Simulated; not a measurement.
# Ba on Pb(100): change of the work function, part 2 of 6

How does Ba on the top site change the work function of Pb(100) as the layer fills?

Plane-wave DFT, PBE, built-in PAW (the session's first sound run).

So far, work function, upper face (eV): step 2 (the clean slab) 3.74.

### 3. Adsorbate added, k-mesh 3×3×1, coverage 0.111 ML

System of this step: Ba/Pb(100). The cell holds 37 atoms: 36 Pb and 1 Ba. Its edges and angles: a = 10.501 Å, b = 10.501 Å, c = 29.337 Å, α = 90.0°, β = 90.0°, γ = 90.0°. Vacuum lies along c.

The clean slab as it ended is repeated in the plane and the adsorbate is set on one face; the cell's size fixes the coverage, and the k-mesh shrinks with it to keep the sampling density about even. Adsorbate and upper layers relax, since the dipole depends on the height.

File input.yaml:

```yaml
crystal:
  lattice:
    - [10.5005357007, 0.0, 0.0]
    - [0.0, 10.5005357007, 0.0]
    - [0.0, 0.0, 29.3367246939]
  atoms:
    - { symbol: Pb, position: [0.1666666667, 0.1666666667, 0.3067827133] }
    - { symbol: Pb, position: [0.0, 0.0, 0.3911479594] }
    - { symbol: Pb, position: [0.1666666667, 0.1666666667, 0.4835395672] }
    - { symbol: Pb, position: [0.0, 0.0, 0.564010634] }
    - { symbol: Pb, position: [0.1666666667, 0.5, 0.3067827133] }
    - { symbol: Pb, position: [0.0, 0.3333333333, 0.3911479594] }
    - { symbol: Pb, position: [0.1666666667, 0.5, 0.4835395672] }
    - { symbol: Pb, position: [0.0, 0.3333333333, 0.564010634] }
    - { symbol: Pb, position: [0.1666666667, 0.8333333333, 0.3067827133] }
    - { symbol: Pb, position: [0.0, 0.6666666667, 0.3911479594] }
    - { symbol: Pb, position: [0.1666666667, 0.8333333333, 0.4835395672] }
    - { symbol: Pb, position: [0.0, 0.6666666667, 0.564010634] }
    - { symbol: Pb, position: [0.5, 0.1666666667, 0.3067827133] }
    - { symbol: Pb, position: [0.3333333333, 0.0, 0.3911479594] }
    - { symbol: Pb, position: [0.5, 0.1666666667, 0.4835395672] }
    - { symbol: Pb, position: [0.3333333333, 0.0, 0.564010634] }
    - { symbol: Pb, position: [0.5, 0.5, 0.3067827133] }
    - { symbol: Pb, position: [0.3333333333, 0.3333333333, 0.3911479594] }
    - { symbol: Pb, position: [0.5, 0.5, 0.4835395672] }
    - { symbol: Pb, position: [0.3333333333, 0.3333333333, 0.564010634] }
    - { symbol: Pb, position: [0.5, 0.8333333333, 0.3067827133] }
    - { symbol: Pb, position: [0.3333333333, 0.6666666667, 0.3911479594] }
    - { symbol: Pb, position: [0.5, 0.8333333333, 0.4835395672] }
    - { symbol: Pb, position: [0.3333333333, 0.6666666667, 0.564010634] }
    - { symbol: Pb, position: [0.8333333333, 0.1666666667, 0.3067827133] }
    - { symbol: Pb, position: [0.6666666667, 0.0, 0.3911479594] }
    - { symbol: Pb, position: [0.8333333333, 0.1666666667, 0.4835395672] }
    - { symbol: Pb, position: [0.6666666667, 0.0, 0.564010634] }
    - { symbol: Pb, position: [0.8333333333, 0.5, 0.3067827133] }
    - { symbol: Pb, position: [0.6666666667, 0.3333333333, 0.3911479594] }
    - { symbol: Pb, position: [0.8333333333, 0.5, 0.4835395672] }
    - { symbol: Pb, position: [0.6666666667, 0.3333333333, 0.564010634] }
    - { symbol: Pb, position: [0.8333333333, 0.8333333333, 0.3067827133] }
    - { symbol: Pb, position: [0.6666666667, 0.6666666667, 0.3911479594] }
    - { symbol: Pb, position: [0.8333333333, 0.8333333333, 0.4835395672] }
    - { symbol: Pb, position: [0.6666666667, 0.6666666667, 0.564010634] }
    - { symbol: Ba, position: [0.0, 0.0, 0.6932172867] }
kpoints:
  mp_grid: { grid: [3, 3, 1] }
hamiltonian:
  xc: pbe
scf:
  occupations: { method: fermi_dirac, width: 0.1 }
  convergence: { dr2_threshold: 1.0e-08 }
efield:
  axis: 3
  dipole_correction: true
  ramp_position: 0.97
  ramp_width: 0.06
relax:
  f_tol: 0.02
  max_steps: 60
  constraints:
    - { sites: [0, 1, 4, 5, 8, 9, 12, 13, 16, 17, 20, 21, 24, 25, 28, 29, 32, 33] }
output:
  bader: true
  write_potential: true
  write_density: true
  volumetric_format: npy
```

Run with:

```console
$ dft run input.yaml --threads 4 --pin off --max-ram 12288MiB --backend cpu --events-out ev --progress --plain --runs-dir out
```

Numbers of over 12 decimals in the logs are rounded to 6 here.

The log of the run:

```text
[...]
Crystal: 37 atoms, lattice volume = 3234.704 Å³
Basis set: ecut = 420 eV, 63223 PW (Γ), exchange–correlation on 144×144×400 points (8 copies of the dense FFT grid, shifted against one another)
Bands: 309, of which v1, the nominal top of the filled ones, is band 257 counted from 1 (256 counted from 0)
Symmetry: 8 space group operations
[...]
k-points: 3 of 9
[...]
SCF iter   1: F=—  HF=-434576.292655 eV  |F-HF|=—  |Δ(HF+E_count)|=         —  Δρ=2.18e-3  dr2=6.54e0  ethr=1.77e-3  p=1.021 e·Å  D=5.71e-2 V/Å  ΔV_dip=-1.68 eV  dr2_dipole=3.93e0  V_vac-E_F(+/−)=1.92/3.60 eV  ⟨swp⟩=10.7  Hψ=4880  notcnv=0
[...]
SCF iter  11: F=-434575.878427 eV  HF=-434575.878427 eV  |F-HF|=1.69e-9  |Δ(HF+E_count)|=   2.00e-8  Δρ=1.73e-7  dr2=2.85e-9  ethr=1.95e-12  p=0.624 e·Å  D=3.49e-2 V/Å  ΔV_dip=-1.02 eV  dr2_dipole=1.12e-13  V_vac-E_F(+/−)=2.68/3.70 eV  ⟨swp⟩=11.0  Hψ=6222  notcnv=0
SCF 1 converged in 11 iterations: F = -434575.878427 eV  dr2 = 2.85e-9
[...]
relax step   1: F+E_penalty+E_count = -434575.87842709 eV  Δ(F+E_penalty+E_count) = +0.000e0 eV  max|allowed force component| = 6.090e-1 eV/Å  Δτ_max = 0.0000 Å  (11 SCF iters, accepted)
[...]
SCF iter  10: F=-434575.972703 eV  HF=-434575.972703 eV  |F-HF|=2.33e-10  |Δ(HF+E_count)|=  9.31e-10  Δρ=1.27e-7  dr2=2.12e-9  ethr=1.95e-12  p=0.655 e·Å  D=3.66e-2 V/Å  ΔV_dip=-1.07 eV  dr2_dipole=2.05e-10  V_vac-E_F(+/−)=2.62/3.70 eV  ⟨swp⟩=10.0  Hψ=6197  notcnv=0
SCF 2 converged in 10 iterations: F = -434575.972703 eV  dr2 = 2.12e-9
relax step   2: F+E_penalty+E_count = -434575.97270253 eV  Δ(F+E_penalty+E_count) = -9.428e-2 eV  max|allowed force component| = 6.527e-1 eV/Å  Δτ_max = 0.1937 Å  (10 SCF iters, accepted)
SCF iter   1: F=—  HF=-434576.116411 eV  |F-HF|=—  |Δ(HF+E_count)|=         —  Δρ=6.55e-4  dr2=6.07e-2  ethr=7.56e-5  p=0.655 e·Å  D=3.66e-2 V/Å  ΔV_dip=-1.07 eV  dr2_dipole=1.84e-3  V_vac-E_F(+/−)=2.62/3.70 eV  ⟨swp⟩=9.7  Hψ=3280  notcnv=0
[...]
SCF iter  10: F=-434576.105585 eV  HF=-434576.105585 eV  |F-HF|=5.06e-9  |Δ(HF+E_count)|=   1.22e-9  Δρ=2.15e-7  dr2=4.21e-9  ethr=1.95e-12  p=0.721 e·Å  D=4.03e-2 V/Å  ΔV_dip=-1.18 eV  dr2_dipole=2.02e-11  V_vac-E_F(+/−)=2.51/3.69 eV  ⟨swp⟩=8.0  Hψ=6408  notcnv=0
SCF 3 converged in 10 iterations: F = -434576.105585 eV  dr2 = 4.21e-9
relax step   3: F+E_penalty+E_count = -434576.10558501 eV  Δ(F+E_penalty+E_count) = -1.329e-1 eV  max|allowed force component| = 5.449e-1 eV/Å  Δτ_max = 0.1948 Å  (10 SCF iters, accepted)
[...]
relax step   4: F+E_penalty+E_count = -434576.19388567 eV  Δ(F+E_penalty+E_count) = -8.830e-2 eV  max|allowed force component| = 2.732e-1 eV/Å  Δτ_max = 0.1949 Å  (10 SCF iters, accepted)
[...]
relax step   5: F+E_penalty+E_count = -434576.27229287 eV  Δ(F+E_penalty+E_count) = -7.841e-2 eV  max|allowed force component| = 2.105e-1 eV/Å  Δτ_max = 0.2000 Å  (10 SCF iters, accepted)
[...]
relax step   6: F+E_penalty+E_count = -434576.32486782 eV  Δ(F+E_penalty+E_count) = -5.257e-2 eV  max|allowed force component| = 9.820e-2 eV/Å  Δτ_max = 0.1959 Å  (9 SCF iters, accepted)
[...]
relax step   7: F+E_penalty+E_count = -434576.35895641 eV  Δ(F+E_penalty+E_count) = -3.409e-2 eV  max|allowed force component| = 1.338e-1 eV/Å  Δτ_max = 0.2000 Å  (9 SCF iters, accepted)
[...]
relax step   8: F+E_penalty+E_count = -434576.36210001 eV  Δ(F+E_penalty+E_count) = -3.144e-3 eV  max|allowed force component| = 8.928e-2 eV/Å  Δτ_max = 0.0509 Å  (8 SCF iters, accepted)
[...]
relax step   9: F+E_penalty+E_count = -434576.36434495 eV  Δ(F+E_penalty+E_count) = -2.245e-3 eV  max|allowed force component| = 2.346e-2 eV/Å  Δτ_max = 0.0407 Å  (8 SCF iters, accepted)
SCF iter   1: F=—  HF=-434576.364657 eV  |F-HF|=—  |Δ(HF+E_count)|=         —  Δρ=4.22e-5  dr2=1.07e-4  ethr=8.54e-7  p=0.844 e·Å  D=4.72e-2 V/Å  ΔV_dip=-1.39 eV  dr2_dipole=4.07e-8  V_vac-E_F(+/−)=2.29/3.68 eV  ⟨swp⟩=3.0  Hψ=2052  notcnv=0  defer=3
[...]
SCF iter   7: F=-434576.364430 eV  HF=-434576.364430 eV  |F-HF|=1.16e-10  |Δ(HF+E_count)|=   3.32e-9  Δρ=1.23e-7  dr2=1.20e-9  ethr=1.95e-12  p=0.845 e·Å  D=4.73e-2 V/Å  ΔV_dip=-1.39 eV  dr2_dipole=2.31e-11  V_vac-E_F(+/−)=2.29/3.68 eV  ⟨swp⟩=9.0  Hψ=5875  notcnv=0
SCF 10 converged in 7 iterations: F = -434576.364430 eV  dr2 = 1.20e-9
relax step  10: F+E_penalty+E_count = -434576.36442955 eV  Δ(F+E_penalty+E_count) = -8.459e-5 eV  max|allowed force component| = 1.504e-2 eV/Å  Δτ_max = 0.0070 Å  (7 SCF iters, accepted)
NSCF: frozen V_eff on 3 k-points
[...]
SCF converged after 7 iterations
Free energy (F): -434576.364430 eV
[...]
Internal energy: -434575.627966 eV  (E = F + TS)
E sigma→0 (E₀):  -434575.996198 eV
Entropy (-TS):   -0.736463 eV (-19.904 meV/atom)
Fermi energy:    1.969633 eV
Dipole field:    D = 0.047263 V/Å  (p = 0.844870 e·Å, saw-weighted, corrected)
Work function:   Φ+ = 2.2907 eV   Φ− = 3.6772 eV
[...]
--- Forces (eV/Å), atoms counted from 1 ---
  atom   1  Pb    -0.01287322    -0.01287322     0.21316382
  atom   2  Pb    -0.00000000     0.00000000    -0.16813862
  atom   3  Pb     0.00254165     0.00254165    -0.00147094
  atom   4  Pb     0.00000000     0.00000000     0.01504065
  atom   5  Pb     0.02430700     0.00000000     0.20310519
  atom   6  Pb     0.00000000     0.01725554    -0.19878257
  atom   7  Pb    -0.00073554     0.00000000    -0.00173254
  atom   8  Pb     0.00000000    -0.00015691     0.00059227
  atom   9  Pb    -0.01287322     0.01287322     0.21316382
  atom  10  Pb     0.00000000    -0.01725554    -0.19878257
  atom  11  Pb     0.00254165    -0.00254165    -0.00147094
  atom  12  Pb     0.00000000     0.00015691     0.00059227
  atom  13  Pb     0.00000000     0.02430700     0.20310519
  atom  14  Pb     0.01725554     0.00000000    -0.19878257
  atom  15  Pb     0.00000000    -0.00073554    -0.00173254
  atom  16  Pb    -0.00015691     0.00000000     0.00059227
  atom  17  Pb     0.00000000     0.00000000     0.18178905
  atom  18  Pb     0.06220811     0.06220811    -0.22081775
  atom  19  Pb    -0.00000000     0.00000000     0.00094062
  atom  20  Pb     0.00022784     0.00022784     0.00108377
  atom  21  Pb     0.00000000    -0.02430700     0.20310519
  atom  22  Pb     0.06220811    -0.06220811    -0.22081775
  atom  23  Pb     0.00000000     0.00073554    -0.00173254
  atom  24  Pb     0.00022784    -0.00022784     0.00108377
  atom  25  Pb     0.01287322    -0.01287322     0.21316382
  atom  26  Pb    -0.01725554     0.00000000    -0.19878257
  atom  27  Pb    -0.00254165     0.00254165    -0.00147094
  atom  28  Pb     0.00015691     0.00000000     0.00059227
  atom  29  Pb    -0.02430700     0.00000000     0.20310519
  atom  30  Pb    -0.06220811     0.06220811    -0.22081775
  atom  31  Pb     0.00073554     0.00000000    -0.00173254
  atom  32  Pb    -0.00022784     0.00022784     0.00108377
  atom  33  Pb     0.01287322     0.01287322     0.21316382
  atom  34  Pb    -0.06220811    -0.06220811    -0.22081775
  atom  35  Pb    -0.00254165    -0.00254165    -0.00147094
  atom  36  Pb    -0.00022784    -0.00022784     0.00108377
  atom  37  Ba     0.00000000     0.00000000    -0.01020042
  max |Σ_I F_I| component: 3.72e-6 eV/Å
--- Band table (eV) ---
  k-point 0: bands = [... 253 lower, 1.0328, 1.4245, 1.4455, 1.4870, 1.4870, 1.4965, 1.5707, 1.5707, ... 48 higher]
  k-point 1: bands = [... 253 lower, 1.5403, 1.5987, 1.9056, 1.9694, 2.0042, 2.0097, 2.0449, 2.1664, ... 48 higher]
  k-point 2: bands = [... 253 lower, 1.7642, 1.9865, 2.0098, 2.1240, 2.1817, 2.2561, 2.3123, 2.4394, ... 48 higher]
--- Relaxed structure (10 steps of the walk, 10 accepted, 0 SCFs on fresh bases) ---
  F+E_penalty+E_count = -434576.36442955 eV   max|allowed force component| = 1.504e-2 eV/Å
  atoms:
    - { symbol: Pb, position: [0.166667, 0.166667, 0.306783] }
    - { symbol: Pb, position: [0.0, 0.0, 0.391148] }
    - { symbol: Pb, position: [0.177330, 0.177330, 0.481103] }
    - { symbol: Pb, position: [0, 0.0, 0.542232] }
    - { symbol: Pb, position: [0.166667, 0.500000, 0.306783] }
    - { symbol: Pb, position: [0.0, 0.333333, 0.391148] }
    - { symbol: Pb, position: [0.165812, 0.500000, 0.488000] }
    - { symbol: Pb, position: [0, 0.325583, 0.567283] }
    - { symbol: Pb, position: [0.166667, 0.833333, 0.306783] }
    - { symbol: Pb, position: [0.0, 0.666667, 0.391148] }
    - { symbol: Pb, position: [0.177330, 0.822670, 0.481103] }
    - { symbol: Pb, position: [0, 0.674417, 0.567283] }
    - { symbol: Pb, position: [0.500000, 0.166667, 0.306783] }
    - { symbol: Pb, position: [0.333333, 0.0, 0.391148] }
    - { symbol: Pb, position: [0.500000, 0.165812, 0.488000] }
    - { symbol: Pb, position: [0.325583, 0, 0.567283] }
    - { symbol: Pb, position: [0.500000, 0.500000, 0.306783] }
    - { symbol: Pb, position: [0.333333, 0.333333, 0.391148] }
    - { symbol: Pb, position: [0.500000, 0.500000, 0.485798] }
    - { symbol: Pb, position: [0.333596, 0.333596, 0.567598] }
    - { symbol: Pb, position: [0.500000, 0.833333, 0.306783] }
    - { symbol: Pb, position: [0.333333, 0.666667, 0.391148] }
    - { symbol: Pb, position: [0.500000, 0.834188, 0.488000] }
    - { symbol: Pb, position: [0.333596, 0.666404, 0.567598] }
    - { symbol: Pb, position: [0.833333, 0.166667, 0.306783] }
    - { symbol: Pb, position: [0.666667, 0.0, 0.391148] }
    - { symbol: Pb, position: [0.822670, 0.177330, 0.481103] }
    - { symbol: Pb, position: [0.674417, 0, 0.567283] }
    - { symbol: Pb, position: [0.833333, 0.500000, 0.306783] }
    - { symbol: Pb, position: [0.666667, 0.333333, 0.391148] }
    - { symbol: Pb, position: [0.834188, 0.500000, 0.488000] }
    - { symbol: Pb, position: [0.666404, 0.333596, 0.567598] }
    - { symbol: Pb, position: [0.833333, 0.833333, 0.306783] }
    - { symbol: Pb, position: [0.666667, 0.666667, 0.391148] }
    - { symbol: Pb, position: [0.822670, 0.822670, 0.481103] }
    - { symbol: Pb, position: [0.666404, 0.666404, 0.567598] }
    - { symbol: Ba, position: [0, 0.0, 0.650504] }
--- Bader charges: 37 sites ---
  site symbol  charge [e]  shift [e]
     0     Pb     -0.0070     0.0000
     1     Pb      0.0022     0.0000
     2     Pb      0.0389     0.0000
     3     Pb     -0.3651     0.0000
     4     Pb      0.0030     0.0000
     5     Pb      0.0008     0.0000
     6     Pb      0.0140     0.0000
     7     Pb     -0.1679     0.0000
     8     Pb     -0.0070     0.0000
     9     Pb      0.0008     0.0000
    10     Pb      0.0389     0.0000
    11     Pb     -0.1679     0.0000
    12     Pb      0.0030     0.0000
    13     Pb      0.0008     0.0000
    14     Pb      0.0140     0.0000
    15     Pb     -0.1679     0.0000
    16     Pb     -0.0053     0.0000
    17     Pb     -0.0034     0.0000
    18     Pb      0.0159     0.0000
    19     Pb     -0.0508     0.0000
    20     Pb      0.0030     0.0000
    21     Pb     -0.0034     0.0000
    22     Pb      0.0140     0.0000
    23     Pb     -0.0508     0.0000
    24     Pb     -0.0070     0.0000
    25     Pb      0.0008     0.0000
    26     Pb      0.0389     0.0000
    27     Pb     -0.1679     0.0000
    28     Pb      0.0030     0.0000
    29     Pb     -0.0034     0.0000
    30     Pb      0.0140     0.0000
    31     Pb     -0.0508     0.0000
    32     Pb     -0.0070     0.0000
    33     Pb     -0.0034     0.0000
    34     Pb      0.0389     0.0000
    35     Pb     -0.0508     0.0000
    36     Ba      1.0420     0.0000
  estimated error of the sums over rays = 3.9e-4 e
```

Elapsed: 25 min, on 4 threads of Arm Neoverse V1, shared host; peak memory 9 GiB.

The steps of the relaxation:

| step | energy less that of the first step (eV) | largest force component (eV/Å) |
| --- | --- | --- |
| 1 | 0.0000 | 0.6090 |
| 2 | -0.0943 | 0.6527 |
| 3 | -0.2272 | 0.5449 |
| 4 | -0.3155 | 0.2732 |
| 5 | -0.3939 | 0.2105 |
| 6 | -0.4464 | 0.0982 |
| 7 | -0.4805 | 0.1338 |
| 8 | -0.4837 | 0.0893 |
| 9 | -0.4859 | 0.0235 |
| 10 | -0.4860 | 0.0150 |

The run keeps the 8 symmetry operations that it works with, so distortions that break them were not tested.

The atoms that moved most (Å):

| atom | dx | dy | dz | length |
| --- | --- | --- | --- | --- |
| Ba37 | 0.000 | 0.000 | -1.253 | 1.253 |
| Pb4 | 0.000 | 0.000 | -0.639 | 0.639 |
| Pb35 | -0.112 | -0.112 | -0.071 | 0.174 |
| Pb11 | 0.112 | -0.112 | -0.071 | 0.174 |
| Pb27 | -0.112 | 0.112 | -0.071 | 0.174 |
| Pb3 | 0.112 | 0.112 | -0.071 | 0.174 |
| Pb15 | 0.000 | -0.009 | 0.131 | 0.131 |
| Pb31 | 0.009 | 0.000 | 0.131 | 0.131 |

Final coordinates:

```
Pb Ba
1.0
    10.50054    0.00000    0.00000
     0.00000   10.50054    0.00000
     0.00000    0.00000   29.33672
Pb Ba
36 1
Direct
  0.16667 0.16667 0.30678
  0.00000 0.00000 0.39115
  0.17733 0.17733 0.48110
  0.00000 0.00000 0.54223
  0.16667 0.50000 0.30678
  0.00000 0.33333 0.39115
  0.16581 0.50000 0.48800
  0.00000 0.32558 0.56728
  0.16667 0.83333 0.30678
  0.00000 0.66667 0.39115
  0.17733 0.82267 0.48110
  0.00000 0.67442 0.56728
  0.50000 0.16667 0.30678
  0.33333 0.00000 0.39115
  0.50000 0.16581 0.48800
  0.32558 0.00000 0.56728
  0.50000 0.50000 0.30678
  0.33333 0.33333 0.39115
  0.50000 0.50000 0.48580
  0.33360 0.33360 0.56760
  0.50000 0.83333 0.30678
  0.33333 0.66667 0.39115
  0.50000 0.83419 0.48800
  0.33360 0.66640 0.56760
  0.83333 0.16667 0.30678
  0.66667 0.00000 0.39115
  0.82267 0.17733 0.48110
  0.67442 0.00000 0.56728
  0.83333 0.50000 0.30678
  0.66667 0.33333 0.39115
  0.83419 0.50000 0.48800
  0.66640 0.33360 0.56760
  0.83333 0.83333 0.30678
  0.66667 0.66667 0.39115
  0.82267 0.82267 0.48110
  0.66640 0.66640 0.56760
  0.00000 0.00000 0.65050
```

This step gave:

```
energy at zero smearing        : -434575.9962 eV
work function, upper face      : 2.291 eV
work function, lower face      : 3.677 eV
dipole along the normal        : 0.8449 e·Å
step between the vacuum levels : -1.387 eV
```

Running mean over 2.475 Å of the planar mean; the ramp of the sawtooth is left out. Electron's electrostatic potential energy less the Fermi level against z:

| z (Å) | electron's electrostatic potential energy less the Fermi level (eV) |
| --- | --- |
| 4 | 3.68 |
| 5 | 3.67 |
| 6 | 3.57 |
| 7 | 2.51 |
| 8 | -2.34 |
| 9 | -5.36 |
| 10 | -5.57 |
| 11 | -5.55 |
| 12 | -5.01 |
| 13 | -4.25 |
| 14 | -5.51 |
| 15 | -6.23 |
| 16 | -5.90 |
| 17 | -4.79 |
| 18 | -1.12 |
| 19 | 1.35 |
| 20 | 1.64 |
| 21 | 2.10 |
| 22 | 2.26 |
| 23 | 2.28 |
| 24 | 2.29 |
| 25 | 2.29 |
| 26 | 2.29 |

The relaxation took 10 steps and lowered the energy by 0.49 eV; the largest force on the free atoms ends at 0.015 eV/Å.

The covered face has 2.29 eV, -1.45 eV against the clean one; the bare back face has moved by -0.05 eV, a measure of how thin the slab is.

[end of part 2 of 6]

[Logs are printed without paths, hosts, clocks, repeated set-up lines and the standing remarks that a program may print on its own settings, such as how far it seeks lower states.]

[Hosts, paths, dates, database ids (printed as entryN), source tags and the programs' standing remarks are cut or masked in the printed files.]

[Maps of the electrostatic potential energy from the program leave out the sawtooth potential of an applied field or a dipole correction, so their vacuum need not be flat; planar profiles and work functions include it.]
